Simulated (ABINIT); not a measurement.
# Calculated records

```json
{"subject": "Si3Mo (Pm-3m): zone-centre phonons", "lattice_ang": [[3.7848, 0.0, 0.0], [0.0, 3.7848, 0.0], [0.0, 0.0, 3.7848]], "atoms": [["Mo", 0.0, 0.0, 0.0], ["Si", 0.0, 0.5, 0.5], ["Si", 0.5, 0.0, 0.5], ["Si", 0.5, 0.5, 0.0]], "method": "DFT PBEsol, scalar-relativistic, plane waves, PseudoDojo norm-conserving pseudopotentials", "program": "ABINIT 10.8.3", "settings_of_one_run": "cutoff 36 Ha, 8×8×8 k-mesh, nonlocal form spherical harmonics, Gaussian occupations, smearing width 0.01 Ha, q point (0, 0, 0), tolvrs 1.00e-10", "notes": "The structure was built from a prototype and need not be the compound’s stable phase. In a metal the frequencies hang on the k mesh and the smearing, most of all near Kohn anomalies.", "results": {"space_group_after_relaxation": "Pm-3m", "volume_per_atom": "13.6 Å³", "highest_optical_zone_centre_mode_no_lo_to_term": "249.8 cm⁻¹", "lowest_optical_zone_centre_mode": "-59.7 cm⁻¹", "imaginary_optical_modes_at_the_zone_centre_no_q_mesh_in_this_session": "yes"}}
```

Measured cost of this study's runs, whether or not they are used above (ABINIT, PBEsol, Si3Mo, 4 atoms), on shared hosts:

| run | k-mesh | cutoff | hardware | wall time |
| --- | --- | --- | --- | --- |
| single point | 6×6×6 | 36 Ha | 4 MPI ranks of Arm Neoverse V1 | 15 s |
| relax cell and atoms | 4×4×4 | 36 Ha | 4 MPI ranks of Arm Neoverse V1 | 53 s |
| relax cell and atoms | 8×8×8 | 44 Ha | 4 MPI ranks of Arm Neoverse V1 | 2.6 min |
| single point | 8×8×8 | 36 Ha | 4 MPI ranks of Arm Neoverse V1 | 32 s |
| zone-centre linear response | 8×8×8 | 36 Ha | 4 MPI ranks of Arm Neoverse V1 | 3.4 min |
| zone-centre analysis | 8×8×8 | 36 Ha | 1 thread of Arm Neoverse V1 | 0.52 s |

Each time is that of one step. Some steps read the files of earlier runs, which need not all be listed here.

[Host names and launcher messages were left out of these logs when they were recorded.]

[Logs are printed without paths, hosts, clocks, repeated set-up lines and the standing remarks that a program may print on its own settings, such as how far it seeks lower states.]

[Hosts, paths, dates, database ids (printed as entryN), source tags and the programs' standing remarks are cut or masked in the printed files.]
